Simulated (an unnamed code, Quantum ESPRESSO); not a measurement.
# ScSi3 (Pm-3m): what goes wrong in a phonon run

Wanted: the program's answer to mistakes in the inputs for ScSi3 (Pm-3m).

Calculated with Quantum ESPRESSO 7.5; DFT LDA, scalar-relativistic, plane waves, JTH PAW pseudopotentials.

The structure was built from a prototype and need not be the compound's stable phase.

### 1. Starting point

It takes space group Pm-3m (No. 221, cubic). The conventional cell has a = 3.897 Å, b = 3.897 Å, c = 3.897 Å, α = 90.00°, β = 90.00°, γ = 90.00°. Sc has 12 Si at 2.76 Å nearest. Si has 4 Sc at 2.76 Å and 8 Si at 2.76 Å nearest. Farther neighbours are not listed.

Coordinates:

```cif
data_structure
_symmetry_space_group_name_H-M 'Pm-3m'
_symmetry_Int_Tables_number 221
_cell_length_a 3.8968
_cell_length_b 3.8968
_cell_length_c 3.8968
_cell_angle_alpha 90.000
_cell_angle_beta 90.000
_cell_angle_gamma 90.000
_cell_volume 59.17
loop_
_atom_site_label
_atom_site_type_symbol
_atom_site_symmetry_multiplicity
_atom_site_Wyckoff_symbol
_atom_site_fract_x
_atom_site_fract_y
_atom_site_fract_z
_atom_site_occupancy
Sc1 Sc 1 a 0.00000 0.00000 0.00000 1
Si1 Si 3 c 0.00000 0.50000 0.50000 1
```

### 2. Ground state

Perturbation theory inherits every error of the wavefunctions, so the threshold is set near the limit of the arithmetic. Occupations are smeared.

File scf.in:

```
&CONTROL
  calculation = 'scf'
  prefix      = 'x'
  outdir      = './tmp'
  pseudo_dir  = './pseudo'
  tprnfor     = .true.
  tstress     = .true.
/
&SYSTEM
  ibrav       = 0
  nat         = 4
  ntyp        = 2
  ecutwfc     = 40.0
  ecutrho     = 200.0
  occupations = 'smearing'
  smearing    = 'mv'
  degauss     = 0.02
/
&ELECTRONS
  conv_thr         = 1.0d-12
  mixing_beta      = 0.7
  electron_maxstep = 100
/
ATOMIC_SPECIES
 Sc     44.9559  Sc.upf
 Si     28.0850  Si.upf
CELL_PARAMETERS angstrom
     3.896765982    0.000000000    0.000000000
     0.000000000    3.896765982    0.000000000
     0.000000000    0.000000000    3.896765982
ATOMIC_POSITIONS crystal
 Sc     0.000000000   0.000000000   0.000000000
 Si     0.000000000   0.500000000   0.500000000
 Si     0.500000000   0.000000000   0.500000000
 Si     0.500000000   0.500000000   0.000000000
K_POINTS automatic
 10 10 10 0 0 0
```

On the command line:

```sh
OMP_NUM_THREADS=1 mpirun -n 4 pw.x -nk 4 -in scf.in > scf.out
```

Output:

```text
[banners, grids, parts of the stress and lines that vanish by symmetry left out]
Program PWSCF v.7.5
     file Sc.upf: wavefunction(s)  4S 3P 0P 3D 0D renormalized
     file Si.upf: wavefunction(s)  0S 0P renormalized
[...]
kinetic-energy cutoff     =      40.0000  Ry
     charge density cutoff     =     200.0000  Ry
     scf convergence threshold =      1.0E-12
[...]
Exchange-correlation= SLA PW NOGX NOGC
                           (   1   4   0   0   0   0   0)
[...]
48 Sym. Ops., with inversion, found
[...]
number of k points=    56  Marzari-Vanderbilt smearing, width (Ry)=  0.0200
[...]
c_bands:  1 eigenvalues not converged
     c_bands:  1 eigenvalues not converged
[...]
c_bands:  3 eigenvalues not converged
     c_bands:  1 eigenvalues not converged
[...]
c_bands:  2 eigenvalues not converged
     c_bands:  3 eigenvalues not converged
[...]
End of self-consistent calculation
[...]
the Fermi energy is    11.9460 ev
!    total energy              =    -287.47753774 Ry
[...]
convergence has been achieved in  11 iterations
[...]
atom    1 type  1   force =     0.00000000    0.00000000    0.00000000
     atom    2 type  2   force =     0.00000000    0.00000000    0.00000000
     atom    3 type  2   force =     0.00000000    0.00000000    0.00000000
     atom    4 type  2   force =     0.00000000    0.00000000    0.00000000
     Total force =     0.000000     Total SCF correction =     0.000000
[...]
total   stress  (Ry/bohr**3)                   (kbar)     P=        0.16
[...]
XML data file, charge density, pseudopotentials, collected wavefunctions

   JOB DONE.
```

It took 16 s on 4 MPI ranks of Intel Xeon Platinum 8488C (Sapphire Rapids), shared host.

Read from the output:

| Item | Value |
| --- | --- |
| volume per atom | 14.79 Å³ |
| pressure | 0.016 GPa |
| gap on the k-mesh | 0 eV |

The cell stands at 0.016 GPa, close enough for phonons.

### 3. Linear response at Γ

At q = 0 one unit cell holds all displacements; symmetry groups them into irreducible representations that are solved one by one. With smeared occupations no response to a homogeneous field can be asked.

File ph.in:

```
phonons
&INPUTPH
  prefix       = 'x'
  outdir       = './tmp'
  fildyn       = 'g.dyn'
  tr2_ph       = 1.0d-18
  alpha_mix(1) = 0.4
  nmix_ph      = 8
/
0.000000000000 0.000000000000 0.000000000000
```

On the command line:

```sh
OMP_NUM_THREADS=1 mpirun -n 4 ph.x -nk 4 -in ph.in > ph.out
```

Output:

```text
[banners, grids, parts of the stress and lines that vanish by symmetry left out]
[banner, memory and clock lines left out]
Program PHONON v.7.5

     ./tmp/x.save/

     file Sc.upf: wavefunction(s)  4S 3P 0P 3D 0D renormalized
     file Si.upf: wavefunction(s)  0S 0P renormalized

     IMPORTANT: XC functional enforced from input :
     Exchange-correlation= PW
                           (   1   4   0   0   0   0   0)
     Any further DFT definition will be discarded
     Please, verify this is what you really want

     G-vector sticks info

     Check: negative core charge=   -0.000013

     negative rho (up, down):  2.208E-02 0.000E+00
     Reading collected, re-writing distributed wavefunctions in ./tmp/

     Number and degeneracy of irreps per q-point
       N         xq(1)         xq(2)         xq(3)   N irreps
       1   0.000000000   0.000000000   0.000000000       4
        3   3   3   3

     Calculation of q =    0.0000000   0.0000000   0.0000000

     phonons

     bravais-lattice index     =            0
     lattice parameter (alat)  =       7.3638  a.u.
     unit-cell volume          =     399.3094 (a.u.)^3
     number of atoms/cell      =            4
     number of atomic types    =            2
     kinetic-energy cut-off    =      40.0000  Ry
     charge density cut-off    =     200.0000  Ry
     convergence threshold     =      1.0E-18
     beta                      =       0.4000
     number of iterations used =            8
     Exchange-correlation= PW
                           (   1   4   0   0   0   0   0)

     celldm(1)=    7.36382  celldm(2)=    0.00000  celldm(3)=    0.00000
     celldm(4)=    0.00000  celldm(5)=    0.00000  celldm(6)=    0.00000

     crystal axes: (cart. coord. in units of alat)
               a(1) = (  1.0000  0.0000  0.0000 )
               a(2) = (  0.0000  1.0000  0.0000 )
               a(3) = (  0.0000  0.0000  1.0000 )

     reciprocal axes: (cart. coord. in units 2 pi/alat)
               b(1) = (  1.0000  0.0000  0.0000 )
               b(2) = (  0.0000  1.0000  0.0000 )
               b(3) = (  0.0000  0.0000  1.0000 )

     Atoms inside the unit cell:

     Cartesian axes

     site n.  atom      mass           positions (alat units)
        1  Sc     44.9559   tau(    1) = (    0.00000    0.00000    0.00000  )
        2  Si     28.0850   tau(    2) = (    0.00000    0.50000    0.50000  )
        3  Si     28.0850   tau(    3) = (    0.50000    0.00000    0.50000  )
        4  Si     28.0850   tau(    4) = (    0.50000    0.50000    0.00000  )

     Computing dynamical matrix for
                    q = (   0.0000000   0.0000000   0.0000000 )

     49 Sym.Ops. (with q -> -q+G )

     G cutoff =  274.7114  (  19093 G-vectors)     FFT grid: ( 36, 36, 36)
     G cutoff =  219.7691  (  13613 G-vectors)  smooth grid: ( 30, 30, 30)

     number of k points=    56  Marzari-Vanderbilt smearing, width (Ry)=  0.0200
                       cart. coord. in units 2pi/alat
        k(    1) = (   0.0000000   0.0000000   0.0000000), wk =   0.0020000
        k(    2) = (   0.0000000   0.0000000   0.1000000), wk =   0.0120000
        k(    3) = (   0.0000000   0.0000000   0.2000000), wk =   0.0120000
        [... further k-points left out ...]

     PseudoPot. # 1 for Sc read from file:
     ./pseudo/Sc.upf
     Pseudo is Projector augmented-wave + core cor, Zval = 11.0
     Shape of augmentation charge: BESSEL
     Using radial grid of 1021 points,  6 beta functions with:
                l(1) =   0
                l(2) =   0
                l(3) =   1
                l(4) =   1
                l(5) =   2
                l(6) =   2
     Q(r) pseudized with 0 coefficients

     PseudoPot. # 2 for Si read from file:
     ./pseudo/Si.upf
     Pseudo is Projector augmented-wave + core cor, Zval =  4.0
     Shape of augmentation charge: BESSEL
     Using radial grid of  988 points,  4 beta functions with:
                l(1) =   0
                l(2) =   0
                l(3) =   1
                l(4) =   1
     Q(r) pseudized with 0 coefficients

     Mode symmetry, O_h (m-3m)  point group:

     Atomic displacements:
     There are    4 irreducible representations

     Representation     1      3 modes -  To be done

     Representation     2      3 modes -  To be done

     Representation     3      3 modes -  To be done

     Representation     4      3 modes -  To be done

     Alpha used in Ewald sum =   1.9000

     negative rho (up, down):  2.208E-02 0.000E+00

     Representation #   1 modes #   1   2   3

     Self-consistent Calculation
      iter #   1   av.it.:   8.1
      thresh= 1.000E-02 alpha_mix =  0.400 |ddv_scf|^2 =  2.039E-07
      iter #   2   av.it.:  20.2
      thresh= 4.516E-05 alpha_mix =  0.400 |ddv_scf|^2 =  2.534E-09
      iter #   3   av.it.:  21.4
      thresh= 5.034E-06 alpha_mix =  0.400 |ddv_scf|^2 =  8.362E-10
      iter #   4   av.it.:  22.2
      thresh= 2.892E-06 alpha_mix =  0.400 |ddv_scf|^2 =  4.848E-12
      iter #   5   av.it.:  23.2
      thresh= 2.202E-07 alpha_mix =  0.400 |ddv_scf|^2 =  4.517E-13
      iter #   6   av.it.:  23.2
      thresh= 6.721E-08 alpha_mix =  0.400 |ddv_scf|^2 =  5.831E-15
      iter #   7   av.it.:  22.6
      thresh= 7.636E-09 alpha_mix =  0.400 |ddv_scf|^2 =  1.099E-15
      iter #   8   av.it.:  22.7
      thresh= 3.315E-09 alpha_mix =  0.400 |ddv_scf|^2 =  1.265E-17
      iter #   9   av.it.:  23.4
      thresh= 3.556E-10 alpha_mix =  0.400 |ddv_scf|^2 =  9.057E-20

     End of self-consistent calculation

     Convergence has been achieved

     Representation #   2 modes #   4   5   6

     Self-consistent Calculation
      iter #   1   av.it.:   6.3
      thresh= 1.000E-02 alpha_mix =  0.400 |ddv_scf|^2 =  4.563E-08
      iter #   2   av.it.:  19.4
      thresh= 2.136E-05 alpha_mix =  0.400 |ddv_scf|^2 =  2.274E-09
      iter #   3   av.it.:  20.0
      thresh= 4.769E-06 alpha_mix =  0.400 |ddv_scf|^2 =  6.916E-10
      iter #   4   av.it.:  20.5
      thresh= 2.630E-06 alpha_mix =  0.400 |ddv_scf|^2 =  8.206E-12
      iter #   5   av.it.:  21.9
      thresh= 2.865E-07 alpha_mix =  0.400 |ddv_scf|^2 =  1.844E-13
[...]
End of self-consistent calculation

     Convergence has been achieved

     Representation #   3 modes #   7   8   9

     Self-consistent Calculation
[...]
End of self-consistent calculation

     Convergence has been achieved

     Representation #   4 modes #  10  11  12

     Self-consistent Calculation
[...]
iter #   2   av.it.:  20.7
      thresh= 9.026E-06 alpha_mix =  0.400 |ddv_scf|^2 =  2.394E-09
      iter #   3   av.it.:  21.1
      thresh= 4.892E-06 alpha_mix =  0.400 |ddv_scf|^2 =  7.644E-11
      iter #   4   av.it.:  21.0
      thresh= 8.743E-07 alpha_mix =  0.400 |ddv_scf|^2 =  3.747E-13
      iter #   5   av.it.:  20.5
      thresh= 6.121E-08 alpha_mix =  0.400 |ddv_scf|^2 =  1.281E-13
      iter #   6   av.it.:  21.7
      thresh= 3.579E-08 alpha_mix =  0.400 |ddv_scf|^2 =  4.383E-17
      iter #   7   av.it.:  21.4
      thresh= 6.620E-10 alpha_mix =  0.400 |ddv_scf|^2 =  9.997E-18
      iter #   8   av.it.:  21.7
      thresh= 3.162E-10 alpha_mix =  0.400 |ddv_scf|^2 =  8.684E-21

     End of self-consistent calculation

     Convergence has been achieved

     Number of q in the star =    1
     List of q in the star:
          1   0.000000000   0.000000000   0.000000000

     Diagonalizing the dynamical matrix

     q = (    0.000000000   0.000000000   0.000000000 )

 **************************************************************************
     freq (    1) =      -1.534838 [THz] =     -51.196669 [cm-1]
     freq (    2) =      -1.534838 [THz] =     -51.196669 [cm-1]
     freq (    3) =      -1.534838 [THz] =     -51.196669 [cm-1]
     freq (    4) =       0.088077 [THz] =       2.937924 [cm-1]
     freq (    5) =       0.088077 [THz] =       2.937924 [cm-1]
     freq (    6) =       0.088077 [THz] =       2.937924 [cm-1]
     freq (    7) =       7.659300 [THz] =     255.486744 [cm-1]
     freq (    8) =       7.659300 [THz] =     255.486744 [cm-1]
     freq (    9) =       7.659300 [THz] =     255.486744 [cm-1]
     freq (   10) =      10.035842 [THz] =     334.759640 [cm-1]
     freq (   11) =      10.035842 [THz] =     334.759640 [cm-1]
     freq (   12) =      10.035842 [THz] =     334.759640 [cm-1]
 **************************************************************************

     Mode symmetry, O_h (m-3m)  point group:

     freq (   1-   3) =        -51.2  [cm-1]   --> T_1u G_15  G_4- I
     freq (   4-   6) =          2.9  [cm-1]   --> T_1u G_15  G_4- I
     freq (   7-   9) =        255.5  [cm-1]   --> T_2u G_25  G_5-
     freq (  10-  12) =        334.8  [cm-1]   --> T_1u G_15  G_4- I
```

The job ended after 5.1 min (4 MPI ranks).

Numbers from this step:

```yaml
largest_acoustic_frequency_at_the_zone_centre_before_the_sum_rule: 2.94 cm⁻¹
highest_optical_zone_centre_mode_no_lo_to_term: 334.8 cm⁻¹
lowest_optical_zone_centre_mode: -51.2 cm⁻¹
```

The acoustic modes at Γ come out as far as 2.9 cm⁻¹ from zero, where they should vanish, a small numerical error. The lowest optical mode is imaginary, 51i cm⁻¹, an instability at this level and on this k mesh.

### 4. Ground state: a cutoff far too low

A fault is put into the input on purpose.

scf.in, as its differences from that of step 2:

```diff
@@ -12,4 +12,4 @@
   ntyp        = 2
-  ecutwfc     = 40.0
-  ecutrho     = 200.0
+  ecutwfc     = 14.0
+  ecutrho     = 70.0
   occupations = 'smearing'
@@ -19,5 +19,5 @@
 &ELECTRONS
-  conv_thr         = 1.0d-12
+  conv_thr         = 1.0d-10
   mixing_beta      = 0.7
-  electron_maxstep = 100
+  electron_maxstep = 60
 /
```

On the command line:

```sh
OMP_NUM_THREADS=1 mpirun -n 4 pw.x -nk 4 -in scf.in > scf.out
```

Output:

```text
[banners, grids, parts of the stress and lines that vanish by symmetry left out]
[banner, memory and clock lines left out]
Program PWSCF v.7.5

[...]
kinetic-energy cutoff     =      14.0000  Ry
     charge density cutoff     =      70.0000  Ry
     scf convergence threshold =      1.0E-10
[...]
Exchange-correlation= SLA PW NOGX NOGC
                           (   1   4   0   0   0   0   0)
[...]
48 Sym. Ops., with inversion, found
[...]
number of k points=    56  Marzari-Vanderbilt smearing, width (Ry)=  0.0200
[...]
End of self-consistent calculation
[...]
the Fermi energy is    11.9831 ev
!    total energy              =    -287.43858507 Ry
[...]
convergence has been achieved in  11 iterations
[...]
atom    1 type  1   force =     0.00000000    0.00000000    0.00000000
     atom    2 type  2   force =     0.00000000    0.00000000    0.00000000
     atom    3 type  2   force =     0.00000000    0.00000000    0.00000000
     atom    4 type  2   force =     0.00000000    0.00000000    0.00000000
     Total force =     0.000000     Total SCF correction =     0.000000
[...]
total   stress  (Ry/bohr**3)                   (kbar)     P=      -35.22
[...]
XML data file, charge density, pseudopotentials, collected wavefunctions
```

Wall time 4.2 s (4 MPI ranks); 16 s of CPU time.

The run ended normally, but on settings that are not sound.

The fault: a cutoff far too low; the pressure is -3.522 GPa against 0.016 GPa in the sound run.

The basis can't describe the potentials; the cutoff belongs at or above the value recommended for the files.

(Continued in part 2 of 2.)

[Host names and launcher messages were left out of these logs when they were recorded.]

[Logs are printed without paths, hosts, clocks, repeated set-up lines and the standing remarks that a program may print on its own settings, such as how far it seeks lower states.]

[Hosts, paths, dates, database ids (printed as entryN), source tags and the programs' standing remarks are cut or masked in the printed files.]
